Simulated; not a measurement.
# KTaSe3 (built on the sites of a database entry of KTaO3): following an unstable mode

Wanted: the energy along a soft mode of KTaSe3 (built on the sites of a database entry of KTaO3) and the structure at the end.

Calculated with an electronic-structure code; DFT LDA, scalar-relativistic, plane waves, PAW.

The structure was built from a prototype and need not be the compound's stable phase.

### Step 1. The structure

Symmetry: Pm-3m, No. 221, cubic system. Conventional cell: a = 4.998 Å, b = 4.998 Å, c = 4.998 Å, α = 90.00°, β = 90.00°, γ = 90.00°. Nearest to K lie 12 Se at 3.53 Å. Ta has 6 Se at 2.50 Å nearest. Nearest to Se lie 2 Ta at 2.50 Å and 4 K at 3.53 Å. Farther neighbours and most contacts between anions are not listed.

### Step 2. Phonons on a q mesh

The cell comes from relaxations at this level that are not shown. Stability and thermal properties need the whole zone. Linear response on a 2×2×2 q mesh gives force constants as far as a supercell of that size would.

input.yaml

```yaml
crystal:
  lattice:
    - [4.9981413134, 0.0, 0.0]
    - [0.0, 4.9981413134, 0.0]
    - [0.0, 0.0, 4.9981413134]
  atoms:
    - { symbol: K, position: [0.5, 0.5, 0.5] }
    - { symbol: Ta, position: [0.0, 0.0, 0.0] }
    - { symbol: Se, position: [0.5, 0.0, 0.0] }
    - { symbol: Se, position: [0.0, 0.5, 0.0] }
    - { symbol: Se, position: [0.0, 0.0, 0.5] }
kpoints:
  mp_grid: { grid: [6, 6, 6] }
hamiltonian:
  xc: lda
scf:
  occupations: { method: methfessel_paxton, width: 0.15 }
output:
  eigenvalues: true
phonons:
  method: dfpt
  qmesh: [2, 2, 2]
  temperatures: { t_max: 1000, t_step: 50 }
  qpath:
    path:
      - [[0.0, 0.0, 0.0], [0.0, 0.5, 0.0], [0.5, 0.5, 0.0], [0.0, 0.0, 0.0], [0.5, 0.5, 0.5], [0.0, 0.5, 0.0]]
      - [[0.5, 0.5, 0.5], [0.5, 0.5, 0.0]]
    npoints: 10
```

Launch:

```console
$ dft run input.yaml --threads 8 --pin off --max-ram 14336MiB --backend cpu --events-out ev --progress --plain --runs-dir out
```

Numbers of over 12 decimals in the logs are rounded to 6 here.

The log of the run:

```text
Engine: dft, x86_64-unknown-linux-gnu
Pseudopotentials: kind: paw
Pseudopotential: K, paw, valence charge 9, recommended cutoff 420 eV (normal), K.paw
Pseudopotential: Ta, paw, valence charge 13, recommended cutoff 420 eV (normal), Ta.paw
Pseudopotential: Se, paw, valence charge 16, recommended cutoff 420 eV (normal), Se.paw
Functional definition: SPW92
  exchange = slater_x
  correlation = pw_c
Crystal: 5 atoms, lattice volume = 124.861 Å³
Basis set: ecut = 420 eV, 2469 PW (Γ), exchange–correlation on 72×72×72 points (8 copies of the dense FFT grid, shifted against one another)
Bands: 42, of which v1, the nominal top of the filled ones, is band 35 counted from 1 (34 counted from 0)
Symmetry: 48 space group operations
k-points: 20 of 216
Non-local potential: K, projectors of the file, l = 0: 3, l = 1: 2, l = 2: 2
Non-local potential: Ta, projectors of the file, l = 0: 3, l = 1: 2, l = 2: 2, l = 3: 1
Non-local potential: Se, projectors of the file, l = 0: 2, l = 1: 2, l = 2: 3, l = 3: 1
PAW form: soft (Blöchl's): semilocal exchange-correlation on the pseudo side does not see the compensation charge
PAW frozen core: K, regenerated for the run's functional, and the local potential with it (the file was generated under x = pbe(κ = 0.804, μ = 0.219515), c = pbe(β = 0.066725))
PAW frozen core: Ta, regenerated for the run's functional, and the local potential with it (the file was generated under x = pbe(κ = 0.804, μ = 0.219515), c = pbe(β = 0.066725))
PAW frozen core: Se, regenerated for the run's functional, and the local potential with it (the file was generated under x = pbe(κ = 0.804, μ = 0.219515), c = pbe(β = 0.066725))
PAW one-centre angular grid: K, 110 points (default); XC on 64 Gauss nodes
PAW one-centre angular grid: Ta, 590 points (default); XC on 64 Gauss nodes
PAW one-centre angular grid: Se, 590 points (default); XC on 64 Gauss nodes
Initial density: superposition of atomic densities (neutral atoms: chi_scale 0, normalization atom), corrected by the library's trained network
Initial wavefunctions: pseudopotential atomic-orbital guess
Functional: x = slater, c = lda
SCF iter   1: F=—  HF=-27332.562336 eV  |F-HF|=—  |Δ(HF+E_count)|=         —  Δρ=5.05e-3  dr2=2.08e-2  ethr=1.77e-3  ⟨swp⟩=6.9  Hψ=3155  notcnv=0
preconditioner: auto → Resta (q_TF=auto, 2.477 Å⁻¹)  ε∞=4.2  [insulator: Δε(μ)=0.262 eV  Ē_g=10.137 eV  σ=0.150 eV  W_gap=0.79  n_scr=26 (ndim 8)  ℏωp=18.2 eV  f_vac=0.050  D(μ)=0.60/eV (n_scr^D=0)  ε∞_Penn≈4.2]
SCF iter   2: F=—  HF=-27332.559732 eV  |F-HF|=—  |Δ(HF+E_count)|=   2.60e-3  S|Δr|=    0.00e0  Δρ=2.76e-3  dr2=4.77e-3  ethr=2.97e-5  ⟨swp⟩=2.7  Hψ=1544  notcnv=0
SCF iter   3: F=—  HF=-27332.559103 eV  |F-HF|=—  |Δ(HF+E_count)|=   6.29e-4  S|Δr|=    0.00e0  Δρ=1.07e-3  dr2=1.31e-3  ethr=6.82e-6  ⟨swp⟩=2.4  Hψ=1452  notcnv=0
SCF iter   4: F=—  HF=-27332.558946 eV  |F-HF|=—  |Δ(HF+E_count)|=   1.57e-4  S|Δr|=    0.00e0  Δρ=1.75e-4  dr2=7.92e-5  ethr=1.88e-6  ⟨swp⟩=2.0  Hψ=883  notcnv=0
SCF iter   5: F=—  HF=-27332.558945 eV  |F-HF|=—  |Δ(HF+E_count)|=   9.06e-7  S|Δr|=    0.00e0  Δρ=4.62e-5  dr2=4.44e-6  ethr=1.13e-7  ⟨swp⟩=2.0  Hψ=1005  notcnv=0
SCF iter   6: F=—  HF=-27332.558942 eV  |F-HF|=—  |Δ(HF+E_count)|=   2.72e-6  S|Δr|=    0.00e0  Δρ=1.63e-5  dr2=4.38e-7  ethr=6.34e-9  ⟨swp⟩=2.0  Hψ=1481  notcnv=0
SCF iter   7: F=—  HF=-27332.558942 eV  |F-HF|=—  |Δ(HF+E_count)|=   1.61e-7  S|Δr|=    0.00e0  Δρ=5.46e-6  dr2=4.45e-8  ethr=6.26e-10  ⟨swp⟩=2.0  Hψ=1480  notcnv=0
SCF iter   8: F=—  HF=-27332.558942 eV  |F-HF|=—  |Δ(HF+E_count)|=   2.42e-8  S|Δr|=    0.00e0  Δρ=1.49e-6  dr2=2.18e-9  ethr=6.35e-11  ⟨swp⟩=2.0  Hψ=1480  notcnv=0
SCF iter   9: F=—  HF=-27332.558942 eV  |F-HF|=—  |Δ(HF+E_count)|=  1.46e-11  S|Δr|=    0.00e0  Δρ=1.79e-7  dr2=4.14e-11  ethr=3.12e-12  ⟨swp⟩=2.0  Hψ=1056  notcnv=0
SCF iter  10: F=-27332.558942 eV  HF=-27332.558942 eV  |F-HF|=3.64e-12  |Δ(HF+E_count)|=  3.64e-12  S|Δr|=    0.00e0  Δρ=3.82e-8  dr2=2.36e-12  ethr=1.00e-12  ⟨swp⟩=8.6  Hψ=4195  notcnv=0
SCF 1 converged in 10 iterations: F = -27332.558942 eV  dr2 = 2.36e-12
  greatest PAW one-centre occupation: 1.000 electrons in one spin orbital (limit 2), on the Ta atom at site 1 (counted from 0), in its partial waves of l = 0
Initial density: read from a saved state, or passed on in memory by an earlier SCF of this step, an earlier step, the calling program or the single point that the run made first
iter 1 solved again at ethr=2.02e-7 eV; its pass at ethr=3.10e-3 eV (dr2=1.41e-4 eV) is discarded
SCF iter   1: F=—  HF=-27332.558945 eV  |F-HF|=—  |Δ(HF+E_count)|=         —  Δρ=5.49e-7  dr2=1.67e-10  ethr=2.02e-7  ⟨swp⟩=3.0  Hψ=5116  notcnv=0
eigensolver tolerance schedule: the retry pair's looser diagonalisation over-reported the residual by 844023.13 of it (diagonalisation noise at an unbounded share of the residual, at the tolerance the schedule requests for it); recorded, not acted on — ethr = c·dr2/N_el stays at c = 1.0e-1
preconditioner: auto → Resta (q_TF=auto, 2.477 Å⁻¹)  ε∞=4.2  [insulator: Δε(μ)=0.261 eV  Ē_g=10.168 eV  σ=0.150 eV  W_gap=0.79  n_scr=26 (ndim 8)  ℏωp=18.2 eV  f_vac=0.043  D(μ)=0.38/eV (n_scr^D=0)  ε∞_Penn≈4.2]
SCF iter   2: F=—  HF=-27332.558942 eV  |F-HF|=—  |Δ(HF+E_count)|=   2.61e-6  S|Δr|=    0.00e0  Δρ=2.72e-7  dr2=8.04e-11  ethr=1.00e-12  ⟨swp⟩=3.8  Hψ=2308  notcnv=0
SCF iter   3: F=—  HF=-27332.558942 eV  |F-HF|=—  |Δ(HF+E_count)|=  4.37e-11  S|Δr|=    0.00e0  Δρ=1.76e-7  dr2=1.87e-11  ethr=1.00e-12  ⟨swp⟩=1.0  Hψ=840  notcnv=0
SCF iter   4: F=-27332.558942 eV  HF=-27332.558942 eV  |F-HF|=7.28e-12  |Δ(HF+E_count)|=  7.28e-12  S|Δr|=    0.00e0  Δρ=1.19e-7  dr2=7.90e-12  ethr=1.00e-12  ⟨swp⟩=4.2  Hψ=2185  notcnv=0
SCF 2 converged in 4 iterations: F = -27332.558942 eV  dr2 = 7.90e-12
phonons: the bands overlap, so this run is a metal and interpolates without the dipole-dipole term. If the crystal is really an insulator or semiconductor, its LO-TO splitting is missing
NSCF: frozen V_eff on 20 k-points
NSCF: frozen V_eff on 64 k-points
DFPT response loops at q = (0, 0, 0) (fractional): preconditioner auto → Kerker (q_TF=auto, 2.477 Å⁻¹) (partly filled bands, converged f_vac=0.043); β = 1.00, the filter's whole step (`scf.mixing.beta` (0.50) is not read by the response loops under this deck's `scf.mixing.preconditioner`; to damp them name `kerker` or `kerker_dos`, under which they read `scf.mixing.beta`, and type it under 1.00, their step now; both keys bind the ground state too); Broyden in place of MSR1
NSCF: frozen V_eff on 128 k-points
DFPT response loops at q = (0, 0, -0.5) (fractional): mixed as the last ones told, above
NSCF: frozen V_eff on 128 k-points
DFPT response loops at q = (0, -0.5, -0.5) (fractional): mixed as the last ones told, above
NSCF: frozen V_eff on 128 k-points
DFPT response loops at q = (-0.5, -0.5, -0.5) (fractional): mixed as the last ones told, above
SCF converged after 10 iterations
Stability not checked: this state was not tested for a lower state beside it, because cold or Methfessel-Paxton smearing, or corrected tetrahedra, fill the levels in a way that the test cannot read (fill_not_monotonic; see scf.lower_state_search)
Free energy (F): -27332.558942 eV
Harris-Foulkes:  -27332.558942 eV  (|F-HF|=3.64e-12)
Internal energy: -27332.566350 eV  (E = F + TS)
E sigma→0 (E₀):  -27332.560794 eV
Entropy (-TS):   0.007408 eV (1.482 meV/atom)
Fermi energy:    8.671122 eV
Step filling:    the computed levels leave a gap of 0.2614 eV = 1.7 smearing widths at the electron count; against every level under it full and every level over it empty, smearing changes F+E_penalty+E_count by +2.296 meV and its σ→0 estimate by +0.445 meV
--- Per-component energies (eV) ---
  E_band       = -1450.006868
  E_kinetic    = 981.051639
  E_local      = -9345.679454  (includes V_loc(G=0)·N_el)
  E_nonlocal   = -1734.220485
  E_hartree    = 4409.706466
  E_xc         = -662.426773
  E_vxc        = -665.441628  (∫ρ·V_xc dr)
  E_paw        = -14370.799676  (= ΣΔE_a)
  E_vpaw       = 494.871909  (= ΣTr[D̂ρ^β])
  E_aug_tail   = -0.001753  (compensation charges beyond the density's cutoff)
  E_ewald      = -6617.364804
  E_core_change = 7.168490  (= ΣΔE_core)
  E_smearing   = 0.007408  (= −TS)
  E_closure    = -0.000000  (closes the sum)
  Σ components = -27332.558942   (vs F -27332.558942, Δ=0.00e0)
--- Band table (eV; the first three rows and the last of 20) ---
  k-point 0: bands = [... 31 lower, 7.2655, 7.6500, 7.6500, 7.6500, 8.0642, 8.0642, 8.0642, 10.0378, ... 3 higher]
  k-point 1: bands = [... 31 lower, 7.0792, 7.0850, 7.6658, 7.7619, 7.7619, 8.8866, 8.8866, 10.0599, ... 3 higher]
  k-point 2: bands = [... 31 lower, 6.1152, 6.7750, 7.6982, 7.7387, 7.7387, 10.0052, 10.0052, 10.0891, ... 3 higher]
  k-point 19: bands = [... 31 lower, 3.9303, 8.7858, 8.7858, 8.7858, 10.7367, 10.7367, 10.7367, 11.8400, ... 3 higher]
--- Phonons (Γ-DFPT): 4 representative perturbations + reference (Σ response iterations 12) ---
  ASR residual: 2.393e-5 → 0.000e0 eV/Å²; symmetrization residual: 1.052e-5 eV/Å²
  ASR residual per site (eV/Å²): 1.79e-5 2.39e-5 8.77e-6 8.77e-6 8.77e-6
  Γ frequencies (cm⁻¹): 0.00 0.00 0.00 51.97 51.97 51.97 70.83 70.83 70.83 81.21 81.21 81.21 232.20 232.20 232.20
--- Phonons (arbitrary-q DFPT): 4 irreducible q on the 2×2×2 mesh ---
  q = [0.0000, 0.0000, 0.0000] (star 1, of the zone-centre solve; hermiticity 1.66e-6, symmetrization 4.13e-12): -0.00 0.00 0.00 51.97 51.97 51.97 70.83 70.83 70.83 81.21 81.21 81.21 232.20 232.20 232.20
  q = [0.0000, 0.0000, -0.5000] (star 3, 9 solved perturbations in 504 linear systems a pass and spin channel, the states on 64 of 216 k-point pairs; hermiticity 7.67e-7, symmetrization 2.50e-12): 14.40 14.40 66.57 66.57 66.65 66.65 82.05 83.65 93.69 95.18 95.18 152.79 230.49 230.49 270.04
  q = [0.0000, -0.5000, -0.5000] (star 3, 9 solved perturbations in 504 linear systems a pass and spin channel, the states on 64 of 216 k-point pairs; hermiticity 1.04e-6, symmetrization 9.59e-13): -49.10 -20.12 66.14 66.14 71.05 91.97 91.97 94.30 94.30 129.33 154.71 154.71 158.28 229.09 287.64
  q = [-0.5000, -0.5000, -0.5000] (star 1, 4 solved perturbations in 184 linear systems a pass and spin channel, the states on 64 of 216 k-point pairs; hermiticity 7.33e-8, symmetrization 4.87e-12): -50.87 -50.87 -50.87 70.89 70.89 70.89 95.94 95.94 130.27 130.27 130.27 155.96 155.96 155.96 303.54
  sum rule: each row above includes the acoustic sum rule's correction from the zone centre's row sums; it moved no ω² by more than (0.35 cm⁻¹)²
  mesh force constants: q→R imaginary residual 2.11e-18; ASR residual 2.393e-5 → 0.000e0 eV/Å²; symmetrization residual 5.329e-15 eV/Å²
  interpolated dispersion: 62 rows × 15 modes
  density of states and harmonic sums: on the 14×14×14 q-mesh, interpolated from the force constants of a 2×2×2 supercell (no non-analytic term)
  largest difference from the sums on the solved wave vectors: F 2.57e-1 eV, S 3.49e-4 and C_V 9.18e-5 eV/K
  zero-point energy: 0.101929 eV/cell   skipped modes (ω ≤ 0): 73, of them read as no rigid motion or as one in doubt: 70 (4.362e-1 modes/cell left out, lowest -50.87 cm⁻¹)   left out of the sums: 2.92e-2 of the cell's modes: C_V's classical limit lies that fraction below 3 k_B per atom; for a crystal, a wire or a layer, F and S can be off by more, and a phonons.interpolated_qmesh denser along its periods is the remedy for the sampling
```

Elapsed: 39 s, on 8 threads of AMD EPYC 9R45 (Zen 5), shared host; peak memory 1.4 GiB.

Reading the cycles: dr2 is the Hartree energy of the density residual (eV), the measure of convergence; HF is the Harris–Foulkes estimate of the energy, which meets the free energy F at convergence.

Numbers from this step:

```yaml
volume_per_atom: 24.97 Å³
gap_on_the_k_mesh: 0 eV
sum_rule_residual_before_enforcement: 2.39e-5 eV/Å²
lowest_frequency_on_the_path: -50.87 cm⁻¹
point_group: m-3m
highest_frequency_on_the_path_or_at_a_solved_wavevector: 303.5 cm⁻¹
highest_optical_mode_at_the_zone_centre_no_lo_to_term: 232.2 cm⁻¹
lowest_optical_zone_centre_mode: 51.97 cm⁻¹
lowest_mode_on_the_q_mesh_acoustic_modes_at_gamma_apart: -50.87 cm⁻¹
```

Frequencies (cm⁻¹) solved at each irreducible wavevector; negative means imaginary. Frequencies by wavevector, by row:

```
q in reciprocal lattice units  star  mode 1  mode 2  mode 3  mode 4  mode 13  mode 14  mode 15
                        0 0 0     1       0       0       0      52    232.2    232.2    232.2
                     0 0 -0.5     3    14.4    14.4    66.6    66.6    230.5    230.5      270
                  0 -0.5 -0.5     3   -49.1   -20.1    66.1    66.1    158.3    229.1    287.6
               -0.5 -0.5 -0.5     1   -50.9   -50.9   -50.9    70.9      156      156    303.5
```

Interpolated from a 2×2×2 q mesh. The phonon branches at the labelled points (cm⁻¹):

| point | branch 1 | branch 2 | branch 3 | branch 4 | branch 12 | branch 13 | branch 14 | branch 15 |
| --- | --- | --- | --- | --- | --- | --- | --- | --- |
| Γ | 0 | 0 | 0 | 52 | 81 | 232 | 232 | 232 |
| halfway | 18 | 18 | 56 | 56 | 115 | 231 | 231 | 250 |
| X | 14 | 14 | 67 | 67 | 153 | 230 | 230 | 270 |
| halfway | -6 | 28 | 60 | 68 | 154 | 197 | 230 | 281 |
| M | -49 | -20 | 66 | 66 | 155 | 158 | 229 | 288 |
| halfway | 16 | 32 | 62 | 62 | 119 | 213 | 231 | 268 |
| Γ | 0 | 0 | 0 | 52 | 81 | 232 | 232 | 232 |
| halfway | 32 | 32 | 46 | 70 | 120 | 204 | 204 | 284 |
| R | -51 | -51 | -51 | 71 | 156 | 156 | 156 | 304 |
| halfway | 25 | 32 | 38 | 66 | 155 | 179 | 194 | 294 |
| X | 14 | 14 | 67 | 67 | 153 | 230 | 230 | 270 |
| jump to R | -51 | -51 | -51 | 71 | 156 | 156 | 156 | 304 |
| halfway | -50 | 30 | 30 | 70 | 155 | 155 | 177 | 300 |
| M | -49 | -20 | 66 | 66 | 155 | 158 | 229 | 288 |

Symmetry leaves 4 wavevectors to solve. The lowest mode among them, the acoustic zeros apart, lies at q = (-0.5, -0.5, -0.5) and is imaginary, 50.9i cm⁻¹, so the energy falls along it.

### Step 3. The mode frozen in, largest atomic shift 0 Å

The mode followed lies at q = (-0.5, -0.5, -0.5) with frequency 50.9i cm⁻¹ and is 3-fold degenerate, the softest among the wavevectors solved. At small amplitude the distorted cell has space group no. 167 by a symmetry search on the positions. The undistorted cell that holds it gives the zero of energy on the same k mesh.

System of this step: KTaSe3 (built on the sites of a database entry of KTaO3). It takes space group Pm-3m (No. 221, cubic). The conventional cell has a = 4.998 Å, b = 4.998 Å, c = 4.998 Å, α = 90.00°, β = 90.00°, γ = 90.00°. Nearest to K lie 12 Se at 3.53 Å. Nearest to Ta lie 6 Se at 2.50 Å. Se has 2 Ta at 2.50 Å and 4 K at 3.53 Å nearest. Farther neighbours and most contacts between anions are not listed.

input.yaml

```yaml
crystal:
  lattice:
    - [4.9981413134, 4.9981413134, 0.0]
    - [4.9981413134, 0.0, 4.9981413134]
    - [4.9981413134, 0.0, -4.9981413134]
  atoms:
    - { symbol: K, position: [0.5, 0.25, 0.75] }
    - { symbol: K, position: [0.5, 0.75, 0.25] }
    - { symbol: Ta, position: [0.0, 0.0, 0.0] }
    - { symbol: Ta, position: [0.0, 0.5, 0.5] }
    - { symbol: Se, position: [0.0, 0.75, 0.75] }
    - { symbol: Se, position: [0.0, 0.25, 0.25] }
    - { symbol: Se, position: [0.5, 0.75, 0.75] }
    - { symbol: Se, position: [0.5, 0.25, 0.25] }
    - { symbol: Se, position: [0.0, 0.75, 0.25] }
    - { symbol: Se, position: [0.0, 0.25, 0.75] }
kpoints:
  mp_grid: { grid: [6, 6, 6] }
hamiltonian:
  xc: lda
scf:
  occupations: { method: methfessel_paxton, width: 0.15 }
output:
  forces: true
  stress: true
  eigenvalues: true
```

The log of the run:

```text
[...]
Crystal: 10 atoms, lattice volume = 249.721 Å³
Basis set: ecut = 420 eV, 4909 PW (Γ)
Bands: 84, of which v1, the nominal top of the filled ones, is band 70 counted from 1 (69 counted from 0)
Symmetry: 96 space group operations
[...]
k-points: 16 of 216
[...]
k-point 0: bands = [... 66 lower, 7.7287, 8.0571, 8.0571, 8.0571, 8.7586, 8.7586, 8.7586, 10.1228, ... 10 higher]
  k-point 1: bands = [... 66 lower, 7.6983, 8.4091, 8.4273, 8.4273, 8.4998, 8.4998, 8.6238, 10.5674, ... 10 higher]
  k-point 2: bands = [... 66 lower, 7.5501, 7.9698, 7.9698, 8.2899, 8.8816, 9.1188, 9.1188, 10.0426, ... 10 higher]
  k-point 15: bands = [... 66 lower, 6.7702, 7.0856, 7.2482, 8.2909, 8.9197, 10.0255, 10.4432, 10.4771, ... 10 higher]
[key lines of the parts left out:]
SCF converged after 7 iterations
Free energy (F): -54665.074817 eV
Fermi energy:    8.485053 eV
P = ⅓ Tr σ = -0.0830 GPa (-0.830 kbar)
```

It took 1.1 s on 8 threads; peak memory 1.3 GiB.

This step gave:

- pressure: -0.08305 GPa
- gap on the k-mesh: 0.05202 eV
- energy from the undistorted cell: 0 meV/atom

The run ends at a pressure of -0.08 GPa.

### Step 4. The mode frozen in, largest atomic shift 0.32 Å

The atoms are moved along the unstable eigenvector, the largest shift by 0.32 Å, with the cell fixed.

input.yaml

```yaml
crystal:
  lattice:
    - [4.9981413134, 4.9981413134, 0.0]
    - [4.9981413134, 0.0, 4.9981413134]
    - [4.9981413134, 0.0, -4.9981413134]
  atoms:
    - { symbol: K, position: [0.5, 0.25, 0.75] }
    - { symbol: K, position: [0.5, 0.75, 0.25] }
    - { symbol: Ta, position: [0.0, 0.0, 0.0] }
    - { symbol: Ta, position: [0.0, 0.5, 0.5] }
    - { symbol: Se, position: [-0.0452716632, 0.75, 0.7952716632] }
    - { symbol: Se, position: [0.0452716632, 0.25, 0.2047283368] }
    - { symbol: Se, position: [0.5, 0.7047283368, 0.75] }
    - { symbol: Se, position: [0.5, 0.2952716632, 0.25] }
    - { symbol: Se, position: [-0.0452716632, 0.7952716632, 0.2952716632] }
    - { symbol: Se, position: [0.0452716632, 0.2047283368, 0.7047283368] }
kpoints:
  mp_grid: { grid: [6, 6, 6] }
hamiltonian:
  xc: lda
scf:
  occupations: { method: methfessel_paxton, width: 0.15 }
output:
  forces: true
  stress: true
  eigenvalues: true
```

The log of the run:

```text
[...]
Crystal: 10 atoms, lattice volume = 249.721 Å³
Basis set: ecut = 420 eV, 4909 PW (Γ)
Bands: 84, of which v1, the nominal top of the filled ones, is band 70 counted from 1 (69 counted from 0)
Symmetry: 12 space group operations
[...]
k-points: 32 of 216
[...]
k-point 0: bands = [... 66 lower, 7.6596, 7.9830, 7.9830, 8.0725, 8.3181, 8.4190, 8.4190, 9.9055, ... 10 higher]
  k-point 1: bands = [... 66 lower, 7.6719, 8.0523, 8.2181, 8.2534, 8.3823, 8.4169, 8.5389, 10.1471, ... 10 higher]
  k-point 2: bands = [... 66 lower, 7.5300, 7.8833, 7.9665, 8.1049, 8.8267, 8.9609, 9.0538, 9.9368, ... 10 higher]
  k-point 31: bands = [... 66 lower, 7.4622, 7.4622, 7.6193, 7.6193, 9.3742, 9.3742, 9.6791, 9.6791, ... 10 higher]
[key lines of the parts left out:]
SCF converged after 7 iterations
Free energy (F): -54665.178673 eV
Fermi energy:    8.308551 eV
P = ⅓ Tr σ = -1.0004 GPa (-10.004 kbar)
```

Elapsed: 2.3 s, on 8 threads; peak memory 1.4 GiB.

This step gave:

```
pressure                         : -1.000 GPa
gap on the k-mesh                : 0 eV
energy from the undistorted cell : -10.63 meV/atom
```

The energy, extrapolated to zero smearing, is -10.63 meV/atom against the undistorted cell.

The run ends at a pressure of -1.00 GPa, with forces up to 0.061 eV/Å.

(Part 1 of 2 ends here.)

[Logs are printed without paths, hosts, clocks, repeated set-up lines and the standing remarks that a program may print on its own settings, such as how far it seeks lower states.]

[Hosts, paths, dates, database ids (printed as entryN), source tags and the programs' standing remarks are cut or masked in the printed files.]
